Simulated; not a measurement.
# One crystal, many levels of theory: GaP (zincblende (110) film, 7 layers)

What gap does each level of theory give for GaP (zincblende (110) film, 7 layers), and in what time?

Main program and level: unnamed code; density functionals, hybrids and G0W0, plane waves, PAW.

This is a report of a sequence of runs, with most program output left out.

### Step 1. The structure

The cell holds 14 atoms: 7 Ga and 7 P. Its edges and angles: a = 3.854 Å, b = 5.450 Å, c = 46.700 Å, α = 90.0°, β = 90.0°, γ = 90.0°. It derives from GaP. Vacuum lies along c.

The structure was relaxed with LDA (ions only). The runs that relaxed it are not among those shown. The default PAW set here is soft_2. Its files were made with PBE. The Coulomb interaction is cut off across the vacuum.

### Step 2. LDA on the 6×4×1 mesh

Levels along a band path and on the mesh show where this functional puts the band edges.

This step: DFT, LDA, plane waves, PAW.

Input file input.yaml:

```yaml
crystal:
  lattice:
    - [3.8540855109, 0.0, 0.0]
    - [0.0, 5.4505, 0.0]
    - [0.0, 0.0, 46.7]
  atoms:
    - { symbol: Ga, position: [0.0, 0.0574055427, 0.387513044] }
    - { symbol: P, position: [0.5, 0.2617160879, 0.3743687915] }
    - { symbol: Ga, position: [0.5, 0.4851142704, 0.4174426372] }
    - { symbol: P, position: [0.0, 0.7319838638, 0.4190356087] }
    - { symbol: Ga, position: [0.0, -0.0107155935, 0.4597507363] }
    - { symbol: P, position: [0.5, 0.2384799374, 0.4591019747] }
    - { symbol: Ga, position: [0.5, 0.487015628, 0.5] }
    - { symbol: P, position: [0.0, 0.7350161543, 0.5] }
    - { symbol: Ga, position: [0.0, -0.0107155935, 0.5402492637] }
    - { symbol: P, position: [0.5, 0.2384799374, 0.5408980253] }
    - { symbol: Ga, position: [0.5, 0.4851142704, 0.5825573628] }
    - { symbol: P, position: [0.0, 0.7319838638, 0.5809643913] }
    - { symbol: Ga, position: [0.0, 0.0574055427, 0.612486956] }
    - { symbol: P, position: [0.5, 0.2617160879, 0.6256312085] }
  periodic: [true, true, false]
kpoints:
  mp_grid: { grid: [6, 4, 1] }
  band_path:
    path: [[0, 0, 0], [0.5, 0, 0], [0.5, 0.5, 0], [0, 0.5, 0], [0, 0, 0]]
    npoints: 6
hamiltonian:
  xc: lda
scf:
  occupations: { method: fermi_dirac, width: 0.02 }
  n_extra_bands: 8
output:
  eigenvalues: true
  write_density: true
  write_potential: true
  elf: true
  volumetric_format: npy
```

The run is started by

```bash
dft run input.yaml --threads 3 --pin off --max-ram 64512MiB --backend cuda --events-out ev --progress --plain --runs-dir out --devices 1 --max-vram 24GiB  # rebuilt from the run's record
```

The job ended after 10 s (1 × NVIDIA H100 80GB HBM3 (shared by 3 runs) with 3 threads of AMD EPYC 7R13 (Zen 3), shared host; peak memory 1.4 GiB).

Numbers from this step:

| Property | Result |
| --- | --- |
| filled bands | 63 |
| gap | 0.8562 eV |
| valence top at | Γ |
| conduction bottom at | X |
| least direct gap | 1.520 eV |
| cell height | 46.7 Å |
| thickness between outer atoms | 11.73 Å |
| ionisation potential (top face) | 5.545 eV |
| electron affinity (top face) | 4.689 eV |

Over mesh and path the gap is 0.856 eV, from k = Γ to k = (0.500, 0.000, 0.000). The least direct gap found is 1.520 eV, at k = (0.500, 0.000, 0.000). The program's warnings for this run: xc potential rough in thin density.

### Step 3. LDA+SOC on the 6×4×1 mesh

This run has two-component orbitals with spin-orbit coupling.

This step: DFT, LDA with spin-orbit coupling, plane waves, PAW.

Changes to input.yaml since step 2:

```diff
@@ -24,4 +24,4 @@
   band_path:
-    path: [[0, 0, 0], [0.5, 0, 0], [0.5, 0.5, 0], [0, 0.5, 0], [0, 0, 0]]
-    npoints: 6
+    path: [[0.0, 0.0, 0.0], [0.5, 0.0, 0.0], [0.5, 0.5, 0.0], [0.0, 0.5, 0.0]]
+    npoints: 1
 hamiltonian:
@@ -30,8 +30,7 @@
   occupations: { method: fermi_dirac, width: 0.02 }
-  n_extra_bands: 8
+  n_extra_bands: 16
+magnetization:
+  noncollinear: true
+  spin_orbit: true
 output:
   eigenvalues: true
-  write_density: true
-  write_potential: true
-  elf: true
-  volumetric_format: npy
```

The job ended after 9.6 s (1 × NVIDIA H100 80GB HBM3 (shared by 3 runs) with 3 threads; peak memory 1.6 GiB).

Numbers from this step:

```
gap                             : 0.8521 eV
valence top at                  : Γ
conduction bottom at            : X
least direct gap                : 1.521 eV
cell height                     : 46.7 Å
thickness between outer atoms   : 11.73 Å
ionisation potential (top face) : 5.541 eV
electron affinity (top face)    : 4.689 eV
```

Over mesh and listed points the gap is 0.852 eV, from k = Γ to k = (0.500, 0.000, 0.000). The least direct gap found is 1.521 eV, at k = (0.500, 0.000, 0.000). LDA+SOC against LDA: 0.852 − 0.856 = −0.004 eV, with the same mesh, set of files (read in its fully relativistic form for the spin-orbit run) and cutoff, and both edges at the same k points. The spin-orbit run sees mesh and listed points alone, so its gap is an upper bound: the coupling can move an edge off these points, the more so as this crystal has no centre of inversion, and the change over the zone, its sign included where it is small, is not known.

### Step 4. HSE06 on the 6×4×1 mesh

HSE06 mixes in a quarter of exact exchange at short range.

This step: DFT, HSE06, plane waves, PAW.

Changes to input.yaml since step 3:

```diff
@@ -27,9 +27,6 @@
 hamiltonian:
-  xc: lda
+  xc: hse06
 scf:
-  occupations: { method: fermi_dirac, width: 0.02 }
-  n_extra_bands: 16
-magnetization:
-  noncollinear: true
-  spin_orbit: true
+  occupations: { method: fixed }
+  n_extra_bands: 8
 output:
```

Elapsed: 85 s, on 1 × NVIDIA H100 80GB HBM3 (shared by 3 runs) with 3 threads; peak memory 2.8 GiB; 2.8 min of CPU time.

Numbers from this step:

```yaml
gap: 1.620 eV
valence_top_at: Γ
conduction_bottom_at: X
least_direct_gap: 2.324 eV
ionisation_potential_top_face: 5.866 eV
electron_affinity_top_face: 4.245 eV
exact_exchange_fraction: 0.25
```

Over mesh and listed points the gap is 1.620 eV, from k = Γ to k = (0.500, 0.000, 0.000). The least direct gap found is 2.324 eV, at k = (0.500, 0.000, 0.000). HSE06 against LDA: 1.620 − 0.856 = +0.764 eV, with the same mesh, files and cutoff, and both edges at the same k points.

### Step 5. G0W0@LDA, 6×4×1 mesh, 1035 empty bands, screening to 60 eV

G0W0 replaces the xc potential by a self-energy built once from the orbitals of the start. Levels are corrected in the window of bands that the input names, at points of the mesh.

This step: G0W0 on LDA, plane waves, PAW.

Changes to input.yaml since step 4:

```diff
@@ -23,11 +23,12 @@
   mp_grid: { grid: [6, 4, 1] }
-  band_path:
-    path: [[0.0, 0.0, 0.0], [0.5, 0.0, 0.0], [0.5, 0.5, 0.0], [0.0, 0.5, 0.0]]
-    npoints: 1
 hamiltonian:
-  xc: hse06
+  xc: lda
 scf:
   occupations: { method: fixed }
-  n_extra_bands: 8
-output:
-  eigenvalues: true
+  convergence: { dr2_threshold: 1.0e-10 }
+gw:
+  n_empty_bands: 1035
+  ecut_chi: 60.0
+  qp_bands: [v2, c2]
+  qp_kpoints: band_edges
+  screening: { model: contour_deformation }
```

It took 1.9 min on 1 × NVIDIA H100 80GB HBM3 (shared by 3 runs) with 3 threads; peak memory 7.8 GiB.

This step gave:

| Property | Result |
| --- | --- |
| bands summed | 1098 |
| plane waves in the screening matrix | 1045 |
| G0W0 gap over the corrected points | 1.562 eV |
| k of the valence top | 0, 0, 0 |
| k of the conduction bottom | -0.5, 0, 0 |
| starting gap on the mesh | 0.8562 eV |
| Z at the valence top | 0.7533 |
| Z at the conduction bottom | 0.7669 |
| least direct G0W0 gap over the corrected points | 2.299 eV |

Over 7 of 12 irreducible mesh points the G0W0 gap is 1.562 eV, from k = Γ to k = (-0.500, 0.000, 0.000). The LDA gap of this run on the mesh is 0.856 eV. The two states that bound the G0W0 gap lie that far apart at the start, so the correction of the gap is 1.562 − 0.856 = +0.706 eV.

### Step 6. The ladder

Each gap is the least one over the points named; times are wall times on shared hosts, not benchmarks. A G0W0 time includes the run's own self-consistent start. Runs with listed points see these and the mesh alone, so an edge that moves elsewhere is missed. Symmetry makes (0.500, 0.000, 0.000) and (-0.500, 0.000, 0.000) one point.

| level | mesh | files, cutoff | bands summed, screening | points | gap (eV) | valence top | conduction bottom | least direct gap (eV) | time |
| --- | --- | --- | --- | --- | --- | --- | --- | --- | --- |
| LDA | 6×4×1 | soft_2 PAW, 420 eV | - | mesh and path | 0.856 | Γ | (0.500, 0.000, 0.000) | 1.520 | 10 s |
| LDA+SOC | 6×4×1 | soft_2 PAW, 420 eV | - | mesh and listed points | 0.852 | Γ | (0.500, 0.000, 0.000) | 1.521 | 9.6 s |
| HSE06 | 6×4×1 | soft_2 PAW, 420 eV | - | mesh and listed points | 1.620 | Γ | (0.500, 0.000, 0.000) | 2.324 | 85 s |
| G0W0@LDA | 6×4×1 | soft_2 PAW, 420 eV | 1098, 60 eV | 7 of 12 irreducible mesh points | 1.562 | Γ | (-0.500, 0.000, 0.000) | 2.299 | 1.9 min |

### Step 7. Results

| Item | Value |
| --- | --- |
| LDA, over mesh and path | 0.856 eV |
| LDA+SOC, over mesh and listed points | 0.852 eV |
| HSE06, over mesh and listed points | 1.620 eV |
| G0W0@LDA, over 7 of 12 irreducible mesh points | 1.562 eV |
| known limits | finite bands, screening cutoff and k mesh; no spin-orbit coupling in G0W0; d shells not analysed |

**Reading.** The rows run from 0.852 eV (LDA+SOC) to 1.620 eV (HSE06). They differ in the points over which the gap was sought as well as in level, so only pairs that share these are like for like. LDA+SOC against LDA: 0.852 − 0.856 = −0.004 eV, with the same mesh, set of files (read in its fully relativistic form for the spin-orbit run) and cutoff, and both edges at the same k points. The spin-orbit run sees mesh and listed points alone, so its gap is an upper bound: the coupling can move an edge off these points, the more so as this crystal has no centre of inversion, and the change over the zone, its sign included where it is small, is not known. HSE06 against LDA: 1.620 − 0.856 = +0.764 eV, with the same mesh, files and cutoff, and both edges at the same k points. G0W0@LDA moves the gap of its own start on the mesh by 1.562 − 0.856 = +0.706 eV, between the same two levels. Both edges that LDA shows over mesh and path lie at k points where levels were corrected. Levels at other points were not corrected, so a lower G0W0 gap elsewhere in the zone is not ruled out. What spin-orbit coupling does to the G0W0 levels was not computed, so no sum with the G0W0 gap is formed. For G0W0@LDA: no second run with other bands and screening cutoff is shown, so the distance to the basis limit is not known. The G0W0 runs are scalar-relativistic. One-shot GW is known to converge slowly in bands for compounds with shallow d shells. The cell holds Ga; the filling of the d shell and its place against the gap were not analysed here. No pair of G0W0 runs that differ in the mesh alone is shown (6×4×1 is a supercell whose nearest images lie 22 Å apart), so the error from the mesh is not known here. G0W0 is shown with one set of atomic data (soft_2 PAW), so the error from the files is not known here.

[Paths, hosts, dates, memory and timing lines, banners, echoed tables and standing remarks are left out of the program output.]

[Logs are printed without paths, hosts, clocks, repeated set-up lines and the standing remarks that a program may print on its own settings, such as how far it seeks lower states.]

[Runs of the session that timed out or met a known fault of the program may be left out.]

[Cells called generated may have been cut or substituted from an entry of the Crystallography Open Database or the Materials Project.]

[Hosts, paths, dates, database ids (printed as entryN), source tags and the programs' standing remarks are cut or masked in the printed files.]
